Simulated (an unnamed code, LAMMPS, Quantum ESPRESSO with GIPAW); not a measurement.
# 31P and 7Li NMR of a model of thiophosphate glass, part 2 of 3

LAMMPS, the unnamed code and Quantum ESPRESSO with GIPAW; PBE.

So far. Step 1 (A classical quench): After the quench: O replaced by S; the volume is scaled by 1.85.

**3. Electric field gradients**

Quadrupolar couplings follow from the ground-state density, with its shape near the nuclei restored by PAW, so they come from a single point.

This step: DFT, PBE, plane waves, PAW, scalar-relativistic, field gradients; PAW set soft_1, on the relaxed atoms.

Input file input.yaml:

```yaml
crystal:
  lattice:
    - [8.10319497, -0.21636812, 0.46773523]
    - [-0.21636812, 8.92376002, -0.05198601]
    - [0.46773523, -0.05198601, 7.91618192]
  atoms:
    - { symbol: P, position: [0.19830571, 0.52828702, 0.64128618] }
    - { symbol: P, position: [0.69919029, 0.57180859, 1.00973944] }
[... 21 atom lines left out ...]
    - { symbol: S, position: [0.4653737, 0.06440767, 0.72666203] }
    - { symbol: S, position: [0.82243886, 0.75241944, 0.88158074] }
    - { symbol: S, position: [0.15318875, 0.39899484, 0.85535115] }
    - { symbol: S, position: [0.46038356, 0.63559784, 0.06505914] }
    - { symbol: S, position: [-0.01815323, 0.5113861, 0.52919108] }
    - { symbol: S, position: [0.83214541, 0.54191766, 0.20830834] }
  symmetry: { detect: false }
kpoints:
  mp_grid: { grid: [2, 2, 2] }
scf:
  occupations: { method: fixed }
hamiltonian:
  xc: pbe
  pseudopotentials: { kind: paw, frozen_core: stored, paw: { folder: soft_1 } }
output:
  forces: true
  stress: true
  efg: { quadrupole_moments_barn: { Li: -0.0401, S: -0.0694 } }
  write_density: true
  write_potential: true
  elf: true
  volumetric_format: npy
```

Launch:

```
$ dft run input.yaml --threads 8 --pin off --max-ram 14336MiB --backend cpu --events-out ev --progress --plain --runs-dir out
```

Output:

```text
[... set-up, SCF cycles and energies left out ...]
--- PAW observables at the nuclei: V_zz in 10²¹ V/m², potentials from the cell's mean, atoms counted from 1 ---
  atom   1  P  V_zz =    -0.778326   η = 0.4082   by run symmetry: not_imposed
            electrostatic potential = -1487.295525 V   contact ρ = none
  atom   2  P  V_zz =    -1.851379   η = 0.6211   by run symmetry: not_imposed
            electrostatic potential = -1487.111736 V   contact ρ = none
  atom   3  P  V_zz =    +3.417755   η = 0.3776   by run symmetry: not_imposed
            electrostatic potential = -1487.064907 V   contact ρ = none
  atom   4  P  V_zz =    +2.507951   η = 0.5560   by run symmetry: not_imposed
            electrostatic potential = -1486.956388 V   contact ρ = none
  atom   5  Li V_zz =    +0.103557   η = 0.7091   by run symmetry: not_imposed   C_q = -0.1004 MHz
            electrostatic potential = -165.453474 V   contact ρ = none
  atom   6  Li V_zz =    +0.098698   η = 0.9772   by run symmetry: not_imposed   C_q = -0.0957 MHz
            electrostatic potential = -165.625487 V   contact ρ = none
  atom   7  Li V_zz =    +0.123574   η = 0.3747   by run symmetry: not_imposed   C_q = -0.1198 MHz
            electrostatic potential = -165.577236 V   contact ρ = none
  atom   8  Li V_zz =    +0.084924   η = 0.7047   by run symmetry: not_imposed   C_q = -0.0823 MHz
            electrostatic potential = -165.946916 V   contact ρ = none
  atom   9  Li V_zz =    -0.087123   η = 0.8140   by run symmetry: not_imposed   C_q = +0.0845 MHz
            electrostatic potential = -165.343174 V   contact ρ = none
  atom  10  Li V_zz =    -0.029617   η = 0.9034   by run symmetry: not_imposed   C_q = +0.0287 MHz
            electrostatic potential = -165.634475 V   contact ρ = none
  atom  11  Li V_zz =    +0.068070   η = 0.5322   by run symmetry: not_imposed   C_q = -0.0660 MHz
            electrostatic potential = -165.521558 V   contact ρ = none
  atom  12  Li V_zz =    -0.125117   η = 0.1505   by run symmetry: not_imposed   C_q = +0.1213 MHz
            electrostatic potential = -166.094336 V   contact ρ = none
  atom  13  Li V_zz =    -0.050510   η = 0.6659   by run symmetry: not_imposed   C_q = +0.0490 MHz
            electrostatic potential = -165.767721 V   contact ρ = none
  atom  14  Li V_zz =    -0.049472   η = 0.8391   by run symmetry: not_imposed   C_q = +0.0480 MHz
            electrostatic potential = -165.664303 V   contact ρ = none
  atom  15  S  V_zz =   +18.607600   η = 0.1613   by run symmetry: not_imposed   C_q = -31.2251 MHz
            electrostatic potential = -1629.746751 V   contact ρ = none
  atom  16  S  V_zz =   +18.490177   η = 0.1903   by run symmetry: not_imposed   C_q = -31.0281 MHz
            electrostatic potential = -1629.963304 V   contact ρ = none
  atom  17  S  V_zz =   +18.422992   η = 0.1010   by run symmetry: not_imposed   C_q = -30.9153 MHz
            electrostatic potential = -1629.673737 V   contact ρ = none
  atom  18  S  V_zz =   +18.380215   η = 0.0308   by run symmetry: not_imposed   C_q = -30.8436 MHz
            electrostatic potential = -1629.641828 V   contact ρ = none
  atom  19  S  V_zz =   +17.979855   η = 0.0796   by run symmetry: not_imposed   C_q = -30.1717 MHz
            electrostatic potential = -1630.095773 V   contact ρ = none
  atom  20  S  V_zz =   +18.572551   η = 0.0760   by run symmetry: not_imposed   C_q = -31.1663 MHz
            electrostatic potential = -1629.782915 V   contact ρ = none
  atom  21  S  V_zz =   +18.597786   η = 0.2261   by run symmetry: not_imposed   C_q = -31.2087 MHz
            electrostatic potential = -1629.927862 V   contact ρ = none
  atom  22  S  V_zz =   -20.232390   η = 0.6012   by run symmetry: not_imposed   C_q = +33.9517 MHz
            electrostatic potential = -1628.959734 V   contact ρ = none
  atom  23  S  V_zz =   +18.188529   η = 0.0449   by run symmetry: not_imposed   C_q = -30.5219 MHz
            electrostatic potential = -1630.058098 V   contact ρ = none
  atom  24  S  V_zz =   +18.890146   η = 0.0855   by run symmetry: not_imposed   C_q = -31.6993 MHz
            electrostatic potential = -1629.909376 V   contact ρ = none
  atom  25  S  V_zz =   +18.565495   η = 0.1500   by run symmetry: not_imposed   C_q = -31.1545 MHz
            electrostatic potential = -1629.835438 V   contact ρ = none
  atom  26  S  V_zz =   +17.911045   η = 0.0290   by run symmetry: not_imposed   C_q = -30.0562 MHz
            electrostatic potential = -1630.023326 V   contact ρ = none
  atom  27  S  V_zz =   +18.800473   η = 0.0783   by run symmetry: not_imposed   C_q = -31.5488 MHz
            electrostatic potential = -1630.035094 V   contact ρ = none
  atom  28  S  V_zz =   +18.301669   η = 0.2323   by run symmetry: not_imposed   C_q = -30.7117 MHz
            electrostatic potential = -1630.146103 V   contact ρ = none
  atom  29  S  V_zz =   +18.793277   η = 0.0571   by run symmetry: not_imposed   C_q = -31.5367 MHz
            electrostatic potential = -1630.052340 V   contact ρ = none
--- Band table (eV; the first three rows and the last of 8) ---
[...]
```

The job ended after 7.2 s (8 threads of Arm Neoverse V2, shared host; peak memory 2.2 GiB; 55 s of CPU time).

The largest coupling is 34.0 MHz, on S22 (bridging P-S-P).

**4. The SCF step for GIPAW**

gipaw.x reads the ground state of pw.x, so the SCF is repeated there with files that carry the core reconstruction and a tight threshold.

A patched development version of Quantum ESPRESSO. The PAW files were made with ld1.x from the pslibrary 1.0.0 recipes, with GIPAW reconstruction switched on.

Input file scf.in:

```
&control
  calculation = 'scf'
  prefix = 'x'
  outdir = './tmp/'
  pseudo_dir = './'
/
&system
  ibrav = 0
  nat = 29
  ntyp = 3
  ecutwfc = 50
  ecutrho = 330
  nbnd = 70
  nosym = .true.
/
&electrons
  conv_thr = 1.0d-09
  mixing_beta = 0.7
  electron_maxstep = 100
/
ATOMIC_SPECIES
  P 30.974 P.pbe-n-kjpaw_psl.1.0.0-gipaw.UPF
  Li 6.940 Li.pbe-sl-kjpaw_psl.1.0.0-gipaw.UPF
  S 32.060 S.pbe-n-kjpaw_psl.1.0.0-gipaw.UPF
CELL_PARAMETERS angstrom
  8.10319497 -0.21636812 0.46773523
  -0.21636812 8.92376002 -0.05198601
  0.46773523 -0.05198601 7.91618192
ATOMIC_POSITIONS crystal
  P 0.19830571 0.52828702 0.64128618
  P 0.69919029 0.57180859 1.00973944
  P 0.58707264 0.03740293 0.49453399
  P 0.19104405 0.02409524 0.31243565
  Li 0.37740977 0.36263125 1.02834261
  Li 0.84609285 0.81701637 0.19386425
  Li 0.53255689 0.79949096 0.79403912
  Li 1.13755186 0.32065197 0.38237415
  Li -0.16316695 0.27777740 0.14251697
  Li 0.98387186 0.79621823 0.56597579
  Li 0.08760135 0.65553810 0.97430966
  Li 0.54103576 0.32697227 0.64637170
  Li 0.41299184 0.71090052 0.36783124
  Li 0.91429048 0.29068217 0.69543807
  S 0.13104468 0.80455473 0.26083357
  S 0.10674965 0.07593138 0.55211762
  S 0.13297007 0.16695226 0.12828793
  S 0.67543281 0.35719846 0.90032524
  S 0.25194475 0.74781432 0.69684931
  S 0.67549513 0.82680938 0.46254844
  S 0.75071922 0.21434414 0.44126880
  S 0.45425349 0.07154277 0.27306410
  S 0.38398374 0.45119599 0.46826369
  S 0.46537370 0.06440767 0.72666203
  S 0.82243886 0.75241944 0.88158074
  S 0.15318875 0.39899484 0.85535115
  S 0.46038356 0.63559784 0.06505914
  S -0.01815323 0.51138610 0.52919108
  S 0.83214541 0.54191766 0.20830834
K_POINTS automatic
  2 2 2 1 1 1
```

Launch:

```
$ mpirun -np 8 pw.x -nk 2 -in scf.in > scf.out
```

Output:

```text
bravais-lattice index     =            0
     lattice parameter (alat)  =      15.3438  a.u.
     unit-cell volume          =    3847.1748 (a.u.)^3
     number of atoms/cell      =           29
     number of atomic types    =            3
     number of electrons       =       140.00
     number of Kohn-Sham states=           70
     kinetic-energy cutoff     =      50.0000  Ry
     charge density cutoff     =     330.0000  Ry
     scf convergence threshold =      1.0E-09
     mixing beta               =       0.7000
     number of iterations used =            8  plain     mixing
     Exchange-correlation= SLA-PW-PBX-PBC
                           (   1   4   3   4   0   0   0)
[...]
P                 5.00    30.97400     P ( 1.00)
     Li                3.00     6.94000     Li( 1.00)
     S                 6.00    32.06000     S ( 1.00)

     No symmetry found
[...]
number of k points=     4
[...]
Dense  grid:   389441 G-vectors     FFT dimensions: (  90, 100,  90)

     Smooth grid:   183725 G-vectors     FFT dimensions: (  72,  75,  72)

     Initial potential from superposition of free atoms

     starting charge     139.9528, renormalised to     140.0000
     Starting wfcs are  126 randomized atomic wfcs

     Self-consistent Calculation

     iteration #  1     ecut=    50.00 Ry     beta= 0.70
     Davidson diagonalization with overlap
     ethr =  1.00E-02,  avg # of iterations =  2.0

     Threshold (ethr) on eigenvalues was too large:
     Diagonalizing with lowered threshold

     Davidson diagonalization with overlap
     ethr =  9.04E-04,  avg # of iterations =  2.0

     total energy              =   -1368.21360981 Ry
     estimated scf accuracy    <       1.15986186 Ry

     iteration #  2     ecut=    50.00 Ry     beta= 0.70
     Davidson diagonalization with overlap
     ethr =  8.28E-04,  avg # of iterations =  3.0

     total energy              =   -1368.45654612 Ry
     estimated scf accuracy    <       0.90368959 Ry

     iteration #  3     ecut=    50.00 Ry     beta= 0.70
     Davidson diagonalization with overlap
     ethr =  6.45E-04,  avg # of iterations =  3.0

     total energy              =   -1368.64895233 Ry
     estimated scf accuracy    <       0.03883154 Ry

     iteration #  4     ecut=    50.00 Ry     beta= 0.70
     Davidson diagonalization with overlap
     ethr =  2.77E-05,  avg # of iterations =  6.0

     total energy              =   -1368.67459401 Ry
     estimated scf accuracy    <       0.02001767 Ry

     iteration #  5     ecut=    50.00 Ry     beta= 0.70
     Davidson diagonalization with overlap
     ethr =  1.43E-05,  avg # of iterations =  4.0

     total energy              =   -1368.67838736 Ry
     estimated scf accuracy    <       0.00450033 Ry

     iteration #  6     ecut=    50.00 Ry     beta= 0.70
[...]
total energy              =   -1368.68000953 Ry
     estimated scf accuracy    <       0.00036177 Ry

[...]
total energy              =   -1368.68038649 Ry
[...]
iteration # 13     ecut=    50.00 Ry     beta= 0.70
     Davidson diagonalization with overlap
     ethr =  6.98E-11,  avg # of iterations =  6.2

     total energy              =   -1368.68038656 Ry
     estimated scf accuracy    <       0.00000001 Ry

     iteration # 14     ecut=    50.00 Ry     beta= 0.70
     Davidson diagonalization with overlap
     ethr =  1.05E-11,  avg # of iterations =  5.2

     total energy              =   -1368.68038657 Ry
     estimated scf accuracy    <          7.5E-09 Ry

     iteration # 15     ecut=    50.00 Ry     beta= 0.70
     Davidson diagonalization with overlap
     ethr =  5.33E-12,  avg # of iterations =  2.0

     End of self-consistent calculation
     [one-electron energies left out]

!    total energy              =   -1368.68038657 Ry
     total all-electron energy =    -14864.850978 Ry
     estimated scf accuracy    <          6.4E-10 Ry

     The total energy is the sum of the following terms:
     one-electron contribution =    -153.64773917 Ry
     hartree contribution      =     119.92041108 Ry
     xc contribution           =    -131.32592744 Ry
     ewald contribution        =    -344.53372994 Ry
     one-center paw contrib.   =    -859.09340109 Ry

     convergence has been achieved in  15 iterations
[...]
JOB DONE.
```

**5. GIPAW: job nmr**

Linear response to a magnetic field of long wavelength gives the induced current, and from it the shielding tensor of every atom at once.

Input file nmr.in:

```
&inputgipaw
  job = 'nmr'
  prefix = 'x'
  tmp_dir = './tmp/'
  restart_mode = 'from_scratch'
  verbosity = 'low'
  q_gipaw = 0.01
  spline_ps = .true.
  conv_threshold = 1.0d-12
  use_nmr_macroscopic_shape = .false.
  pawproj(1) = .true.
  pawproj(2) = .true.
  pawproj(3) = .true.
/
```

Launch:

```
$ mpirun -np 8 gipaw.x -in nmr.in > nmr.out
```

Output:

```text
[banner, memory and clock lines left out]
[a note of our patched build left out]

     Parallelizing q-star over 1 images

     IMPORTANT: XC functional enforced from input :
     Exchange-correlation= PBE
                           (   1   4   3   4   0   0   0)
     Any further DFT definition will be discarded
     Please, verify this is what you really want

[...]
alpha_pv=     90.3665 eV

     spline_ps is .false., expect some extrapolation errors

     q-space interpolation up to    60.00 Rydberg

     GIPAW job: nmr
     NMR macroscopic correction: no
[...]
Computing the magnetic susceptibility     isolve=0    ethr=  0.1000E-11
     Starting from scratch
     k-point #    1 of     4      pool #  1
[...]
End of magnetic susceptibility calculation

     f-sum rule (1st term):
          -137.3588         -0.0036          0.0096
            -0.0015       -137.3927         -0.0006
             0.0129          0.0001       -137.3248

     f-sum rule (2nd term):
            -1.7569          0.0044          0.0002
             0.0038         -1.7260         -0.0011
             0.0004         -0.0013         -1.7325

     f-sum rule (should be  -139.1343):
          -139.1157          0.0009          0.0098
             0.0023       -139.1186         -0.0016
             0.0133         -0.0012       -139.0573

[... susceptibilities left out ...]
     Contributions to the NMR chemical shifts: -------------------------------

     Macroscopic shape contribution in ppm:                    0.00
             0.0000          0.0000          0.0000
             0.0000          0.0000          0.0000
             0.0000          0.0000          0.0000

     Core contribution in ppm:

     Atom  1  P   pos: (  0.220770  0.571220  0.633264)  core sigma:         908.79
     Atom  2  P   pos: (  0.740710  0.603346  1.021063)  core sigma:         908.79
     Atom  3  P   pos: (  0.613380  0.022297  0.515726)  core sigma:         908.79
     Atom  4  P   pos: (  0.208015  0.019390  0.315461)  core sigma:         908.79
     Atom  5  Li  pos: (  0.426224  0.381907  1.022003)  core sigma:           0.00
     Atom  6  Li  pos: (  0.833783  0.874149  0.232517)  core sigma:           0.00
     Atom  7  Li  pos: (  0.555920  0.859400  0.799709)  core sigma:           0.00
     Atom  8  Li  pos: (  1.148741  0.319649  0.436273)  core sigma:           0.00
     Atom  9  Li  pos: ( -0.162030  0.308725  0.127769)  core sigma:           0.00
[...]
Atom 14  Li  pos: (  0.944762  0.290656  0.728826)  core sigma:           0.00
     Atom 15  S   pos: (  0.124366  0.879079  0.256698)  core sigma:         979.79
     Atom 16  S   pos: (  0.136316  0.077072  0.543951)  core sigma:         979.79
     Atom 17  S   pos: (  0.135643  0.179123  0.131665)  core sigma:         979.79
     Atom 18  S   pos: (  0.716416  0.368814  0.914395)  core sigma:         979.79
     Atom 19  S   pos: (  0.271652  0.810705  0.689120)  core sigma:         979.79
[...]
Atom 29  S   pos: (  0.828026  0.572083  0.247557)  core sigma:         979.79

     Bare contribution in ppm:

     Atom  1  P   pos: (  0.220770  0.571220  0.633264)  bare sigma:         -40.93
[...]
Atom  2  P   pos: (  0.740710  0.603346  1.021063)  bare sigma:         -40.45
[...]
Atom  3  P   pos: (  0.613380  0.022297  0.515726)  bare sigma:         -40.20
[...]
Atom  4  P   pos: (  0.208015  0.019390  0.315461)  bare sigma:         -41.73
[...]
Atom  5  Li  pos: (  0.426224  0.381907  1.022003)  bare sigma:          12.83
[...]
Atom  6  Li  pos: (  0.833783  0.874149  0.232517)  bare sigma:          12.54
[...]
Atom  7  Li  pos: (  0.555920  0.859400  0.799709)  bare sigma:          13.21
[...]
Atom  5  Li  pos: (  0.426224  0.381907  1.022003)  Total sigma:          81.91
[...]
Li      5    anisotropy:     -3.05    eta:    0.3489
[...]
Atom  6  Li  pos: (  0.833783  0.874149  0.232517)  Total sigma:          80.99
[...]
Li      6    anisotropy:     -9.83    eta:    0.3213
[...]
Atom  7  Li  pos: (  0.555920  0.859400  0.799709)  Total sigma:          82.70
[...]
Li      7    anisotropy:      4.61    eta:    0.9303
[...]
Atom  8  Li  pos: (  1.148741  0.319649  0.436273)  Total sigma:          80.88
[...]
Li      8    anisotropy:      4.74    eta:    0.3272
[...]
Atom  9  Li  pos: ( -0.162030  0.308725  0.127769)  Total sigma:          81.73
[...]
Li      9    anisotropy:     -5.64    eta:    0.2142
[...]
Atom 10  Li  pos: (  0.993274  0.845237  0.603378)  Total sigma:          83.56
[...]
Li     10    anisotropy:     -5.56    eta:    0.0776
[...]
Atom 11  Li  pos: (  0.126082  0.711893  0.950754)  Total sigma:          82.56
[...]
Li     11    anisotropy:     -6.99    eta:    0.6210
[...]
Atom 12  Li  pos: (  0.568467  0.340801  0.659254)  Total sigma:          81.32
[...]
Li     12    anisotropy:     -7.50    eta:    0.8233
[...]
Atom 13  Li  pos: (  0.414404  0.767951  0.377857)  Total sigma:          82.09
[...]
Li     13    anisotropy:     -3.27    eta:    0.3989
[...]
Atom 14  Li  pos: (  0.944762  0.290656  0.728826)  Total sigma:          81.56
[...]
Li     14    anisotropy:      6.43    eta:    0.5305
[...]
Atom 15  S   pos: (  0.124366  0.879079  0.256698)  Total sigma:         293.58
[...]
S      15    anisotropy:    475.53    eta:    0.2535
[...]
Atom 16  S   pos: (  0.136316  0.077072  0.543951)  Total sigma:         376.67
[...]
S      16    anisotropy:    235.79    eta:    0.2881
[...]
Atom 17  S   pos: (  0.135643  0.179123  0.131665)  Total sigma:         302.03
[...]
S      17    anisotropy:    420.80    eta:    0.3937
[...]
Atom 18  S   pos: (  0.716416  0.368814  0.914395)  Total sigma:         303.28
[...]
S      18    anisotropy:    550.33    eta:    0.3089
[...]
Atom 19  S   pos: (  0.271652  0.810705  0.689120)  Total sigma:         300.54
[...]
S      19    anisotropy:    365.45    eta:    0.1521
[...]
Atom 20  S   pos: (  0.678746  0.887738  0.484581)  Total sigma:         305.20
[...]
S      20    anisotropy:    479.64    eta:    0.6176
[...]
Atom 21  S   pos: (  0.768913  0.212743  0.472089)  Total sigma:         272.49
[...]
S      21    anisotropy:    334.12    eta:    0.4367
[...]
Atom 22  S   pos: (  0.467161  0.064776  0.291934)  Total sigma:          99.87
[...]
S      22    anisotropy:   -504.53    eta:    0.6290
[...]
Atom 23  S   pos: (  0.398161  0.482654  0.475765)  Total sigma:         310.06
[...]
S      23    anisotropy:    423.74    eta:    0.2385
[...]
Atom 24  S   pos: (  0.504579  0.053733  0.734856)  Total sigma:         333.98
[...]
S      24    anisotropy:    165.33    eta:    0.4077
[...]
Atom 25  S   pos: (  0.851515  0.799381  0.902058)  Total sigma:         247.45
[...]
S      25    anisotropy:    442.30    eta:    0.4151
[...]
Atom 26  S   pos: (  0.191521  0.428954  0.840196)  Total sigma:         306.28
[...]
S      26    anisotropy:    367.89    eta:    0.2225
[...]
Atom 27  S   pos: (  0.446266  0.685865  0.085881)  Total sigma:         248.16
[...]
S      27    anisotropy:    433.70    eta:    0.6684
[...]
Atom 28  S   pos: ( -0.001259  0.559131  0.511616)  Total sigma:         328.99
[...]
S      28    anisotropy:    398.89    eta:    0.6760
[...]
Atom 29  S   pos: (  0.828026  0.572083  0.247557)  Total sigma:         254.05
[...]
S      29    anisotropy:    371.76    eta:    0.6196
[...]
```

This build of gipaw.x prints that it isn't audited and that its numbers are no references by themselves.

The f-sum rule, a check on cutoff and mesh, is missed by at most 0.077 electrons on its diagonal, or 0.003 an atom.

[end of part 2 of 3]

[Banner, clock, file and message-heading lines were taken out of the pw.x and gipaw.x logs.]

[Logs are printed without paths, hosts, clocks, repeated set-up lines and the standing remarks that a program may print on its own settings, such as how far it seeks lower states.]

[Hosts, paths, dates, database ids (printed as entryN), source tags and the programs' standing remarks are cut or masked in the printed files.]

[Where a shifted k mesh is named, it is that of the shielding runs; field gradients and relaxations by the unnamed code can have run on the unshifted mesh.]

[This study's Quantum ESPRESSO runs used a patched development version (8.0dev).]
